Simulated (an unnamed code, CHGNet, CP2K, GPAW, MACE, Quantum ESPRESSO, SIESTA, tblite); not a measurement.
# SIESTA on random packing of P38S62 (at. %) (64 atoms): settings against a plane-wave reference, part 2 of 2

How do the settings of SIESTA change the result for random packing of P38S62 (at. %) (64 atoms)? A plane-wave run serves as the yardstick.

Program: SIESTA 5.4.2; the method stands at each step. Banners, paths, timers and routine set-up lines are dropped from the logs unmarked, and long logs keep their key lines alone; longer cuts are marked. The potentials were converted by us to PSML.

So far. Step 3 (PBE, SZP, shift 0.01 Ry, mesh 300 Ry): Against the first run (16 %), the force difference from the reference is 39 %, with 576 basis functions against 832: the smaller basis costs accuracy. Step 4 (PBE, DZP, shift 0.02 Ry, mesh 300 Ry): Against the first run (16 %), the force difference from the reference is 15 %: tighter orbitals come nearer here, likely by a cancellation of errors.

## Step 5: PBE, DZ, shift 0.01 Ry, mesh 300 Ry

Method: Kohn-Sham DFT, PBE, PseudoDojo 0.4.1 norm-conserving pseudopotentials (converted to PSML), numerical atomic orbitals (DZ), diagonalisation.

Contents of input.fdf:

```
SystemLabel cell
NumberOfAtoms 64
NumberOfSpecies 2
%block ChemicalSpeciesLabel
  1 15 P
  2 16 S
%endblock ChemicalSpeciesLabel
LatticeConstant 1.0 Ang
%block LatticeVectors
  11.72110 0.00000 0.00000
  0.00000 11.72110 0.00000
  0.00000 0.00000 11.72110
%endblock LatticeVectors
PAO.BasisSize DZ
PAO.EnergyShift 0.01 Ry
XC.Functional GGA
XC.Authors PBE
MeshCutoff 300 Ry
%block kgrid_Monkhorst_Pack
  1 0 0 0.0
  0 1 0 0.0
  0 0 1 0.0
%endblock kgrid_Monkhorst_Pack
SolutionMethod diagon
OccupationFunction FD
ElectronicTemperature 580 K
SCF.Mixer.Method Pulay
SCF.Mixer.Weight 0.15
SCF.Mixer.History 8
SCF.Mix Hamiltonian
MaxSCFIterations 300
SCF.DM.Tolerance 1e-04
SCF.H.Tolerance 1.0e-3 eV
WriteForces T
Write.HirshfeldPop T
Write.VoronoiPop T
Write.DM F
Write.H F
XML.Write F
AtomicCoordinatesFormat Fractional
%block AtomicCoordinatesAndAtomicSpecies
[... 64 atom lines left out: the same atoms as in the first run ...]
%endblock AtomicCoordinatesAndAtomicSpecies
```

The run is started by

```bash
$ OMP_NUM_THREADS=1 siesta < input.fdf > output.txt
```

The program printed:

```text
Version         : 5.4.2
reinit: System Name:
reinit: System Label: cell
initatom: Reading input for the pseudopotentials and atomic orbitals ----------
Species number:   1 Atomic number:   15 Label: P
Species number:   2 Atomic number:   16 Label: S
Ground state valence configuration (from tables):   3s02  3p03  3d00  4f00
[... lines left out ...]
        iscf     Eharris(eV)        E_KS(eV)     FreeEng(eV)     dDmax    Ef(eV) dHmax(eV)
[... lines left out ...]
SCF Convergence by DM+H criterion
[... lines left out ...]
SCF cycle converged after 26 iterations
[... lines left out ...]
   Max    3.859784
[... lines left out ...]
   Max    3.859784    constrained
Stress tensor Voigt[x,y,z,yz,xz,xy] (kbar):       21.31       29.43       31.58       -2.28        2.29       16.77
[... lines left out ...]
siesta: FreeEng =    -16420.145570
[... lines left out ...]
siesta:         Fermi =      -4.338473
[... lines left out ...]
siesta:          -0.01712770         -0.02598504  eV/Ang**3
siesta:         -27.44159732        -41.63262288  kBar
    Orbital volume contribution        =          19.124206 eV
    (Free)E + p_basis*V_orbitals       =      -16401.021364 eV
    (Free)Eharris+ p_basis*V_orbitals  =      -16401.021354 eV
Hirshfeld Atomic Populations:
Atom #   charge [q] valence [e]  Species
     1     0.081934    4.918066  P
     2     0.060299    4.939701  P
     3     0.101358    4.898642  P
[...]
25    -0.059792    6.059792  S
    26    -0.044922    6.044922  S
    27    -0.109502    6.109502  S
[...]
--------------------
 Total    -0.000014
Voronoi Atomic Populations:
Atom #   charge [q] valence [e]  Species
[...]
23     0.115337    4.884663  P
    24     0.035627    4.964373  P
[...]
63    -0.057505    6.057505  S
    64    -0.118787    6.118787  S
--------------------
 Total    -0.000014
```

Hardware: 1 thread of Arm Neoverse V2, shared host.

Numbers from this run, and their distance from the reference:

```yaml
r_m_s_force_component: 0.8266 eV/Å
r_m_s_difference_of_force_components: 874.6 meV/Å
longest_difference_of_force_vectors: 3247 meV/Å
force_difference_over_r_m_s_force: 92.19 %
slope_of_forces_against_the_reference_s: 0.4547
correlation_of_force_components: 0.5218
pressure: -2.744 GPa
pressure_difference: 6.012 GPa
```

This is a coarse setting, run to see what it loses.

Against the first run (16 %), the force difference from the reference is 92 %, with 512 basis functions against 832: the smaller basis costs accuracy.

## Step 6: PBE, TZP, shift 0.01 Ry, mesh 300 Ry

Method: Kohn-Sham DFT, PBE, PseudoDojo 0.4.1 norm-conserving pseudopotentials (converted to PSML), numerical atomic orbitals (TZP), diagonalisation.

input.fdf, as its differences from that of step 5:

```diff
@@ -13,3 +13,3 @@
 %endblock LatticeVectors
-PAO.BasisSize DZ
+PAO.BasisSize TZP
 PAO.EnergyShift 0.01 Ry
```

The run is started by

```bash
$ OMP_NUM_THREADS=1 mpirun -np 2 siesta < input.fdf > output.txt
```

The program printed:

```text
Version         : 5.4.2
reinit: System Name:
reinit: System Label: cell
initatom: Reading input for the pseudopotentials and atomic orbitals ----------
Species number:   1 Atomic number:   15 Label: P
Species number:   2 Atomic number:   16 Label: S
Ground state valence configuration (from tables):   3s02  3p03  3d00  4f00
[... lines left out ...]
        iscf     Eharris(eV)        E_KS(eV)     FreeEng(eV)     dDmax    Ef(eV) dHmax(eV)
[... lines left out ...]
SCF Convergence by DM+H criterion
[... lines left out ...]
SCF cycle converged after 26 iterations
[... lines left out ...]
   Max    2.903489
[... lines left out ...]
   Max    2.903489    constrained
Stress tensor Voigt[x,y,z,yz,xz,xy] (kbar):       89.91      105.54      106.35        0.84        4.55       14.24
[... lines left out ...]
siesta: FreeEng =    -16457.864012
[... lines left out ...]
siesta:         Fermi =      -4.495762
[... lines left out ...]
siesta:          -0.06279042         -0.07094240  eV/Ang**3
siesta:        -100.60134041       -113.66224778  kBar
    Orbital volume contribution        =          35.601716 eV
    (Free)E + p_basis*V_orbitals       =      -16422.262296 eV
    (Free)Eharris+ p_basis*V_orbitals  =      -16422.262298 eV
Hirshfeld Atomic Populations:
Atom #   charge [q] valence [e]  Species
     1     0.073365    4.926635  P
     2     0.051499    4.948501  P
     3     0.097605    4.902395  P
[...]
25    -0.054977    6.054977  S
    26    -0.044124    6.044124  S
    27    -0.072240    6.072240  S
[...]
--------------------
 Total    -0.000018
Voronoi Atomic Populations:
Atom #   charge [q] valence [e]  Species
[...]
23     0.126227    4.873773  P
    24     0.062590    4.937410  P
[...]
63    -0.069309    6.069309  S
    64    -0.129899    6.129899  S
--------------------
 Total    -0.000017
```

Numbers from this run, and their distance from the reference:

- r.m.s. force component: 0.879 eV/Å
- r.m.s. difference of force components: 116.6 meV/Å
- longest difference of force vectors: 475.4 meV/Å
- force difference over r.m.s. force: 12.29 %
- slope of forces against the reference's: 0.9218
- correlation of force components: 0.9948
- pressure: -10.06 GPa
- pressure difference: -1.304 GPa

Against the first run (16 %), the force difference from the reference is 12 %, with 1088 basis functions against 832: the larger basis brings the forces nearer, though not the pressure.

The run ends at a pressure of -10.06 GPa, with forces up to 3.1 eV/Å.

## Step 7: The ladder

Differences are against the plane-wave reference, forces as r.m.s. over components; share is that over the reference's r.m.s. force, slope the least-squares factor from reference forces to these. Total energies of different programs have different zeros and aren't compared.

| run | Δ force, r.m.s. (meV/Å) | share (%) | slope | Δ pressure (GPa) | cores |
| --- | --- | --- | --- | --- | --- |
| reference | - | - | - | - | 4 |
| SIESTA PBE, DZP, shift 0.01 Ry, mesh 300 Ry | 150 | 15.8 | 0.902 | -0.948 | 1 |
| SIESTA PBE, SZP, shift 0.01 Ry, mesh 300 Ry (coarse) | 369 | 38.9 | 0.755 | -0.0962 | 1 |
| SIESTA PBE, DZP, shift 0.02 Ry, mesh 300 Ry | 139 | 14.7 | 0.927 | -5.03 | 1 |
| SIESTA PBE, DZ, shift 0.01 Ry, mesh 300 Ry (coarse) | 875 | 92.2 | 0.455 | 6.01 | 1 |
| SIESTA PBE, TZP, shift 0.01 Ry, mesh 300 Ry | 117 | 12.3 | 0.922 | -1.30 | 2 |

Rows marked coarse were listed beforehand as settings not expected to be converged; some can still land near the reference.

Mean charges by element (e), by run and scheme:

| run | scheme | P | S |
| --- | --- | --- | --- |
| reference | Löwdin | +0.19 | -0.03 |
| SIESTA PBE, DZP, shift 0.01 Ry, mesh 300 Ry | Hirshfeld | +0.06 | -0.04 |
| SIESTA PBE, DZP, shift 0.02 Ry, mesh 300 Ry | Hirshfeld | +0.06 | -0.04 |
| SIESTA PBE, TZP, shift 0.01 Ry, mesh 300 Ry | Hirshfeld | +0.07 | -0.04 |

The reference's Löwdin charges lack the electrons that the projection spills, 0.051 e an atom on average.

## Step 8: What came out

```yaml
nearest_in_forces: SIESTA PBE, TZP, shift 0.01 Ry, mesh 300 Ry, 12 %
```

What this shows: The PBE runs in local orbitals, coarse settings apart, differ by 12 % (SIESTA PBE, TZP, shift 0.01 Ry, mesh 300 Ry) to 16 % (SIESTA PBE, DZP, shift 0.01 Ry, mesh 300 Ry); basis, grid and potentials can all enter. Runs with settings chosen to be coarse differ by 39 % (SIESTA PBE, SZP, shift 0.01 Ry, mesh 300 Ry) to 92 % (SIESTA PBE, DZ, shift 0.01 Ry, mesh 300 Ry), their programs' other errors included. In pressure, SIESTA PBE, DZ, shift 0.01 Ry, mesh 300 Ry misses by +6.0 GPa, at the same functional. Charges hang on scheme and program or settings: among these rows the mean for P runs from +0.06 to +0.19 e. The reference's pressure of -8.8 GPa belongs to a cell and atoms that aren't relaxed at this level. The electronic-structure runs sample only Γ, in a cell whose shortest periodic width is 12 Å, which is coarse for a cell with partly filled levels.

[Also dropped from logs without a mark: logging warnings of Python, and SIESTA's first energy breakdown and zero terms.]

[Logs are printed without paths, hosts, clocks, repeated set-up lines and the standing remarks that a program may print on its own settings, such as how far it seeks lower states.]

[Hosts, paths, dates, database ids (printed as entryN), source tags and the programs' standing remarks are cut or masked in the printed files.]

[This study's Quantum ESPRESSO runs used version 7.5.]
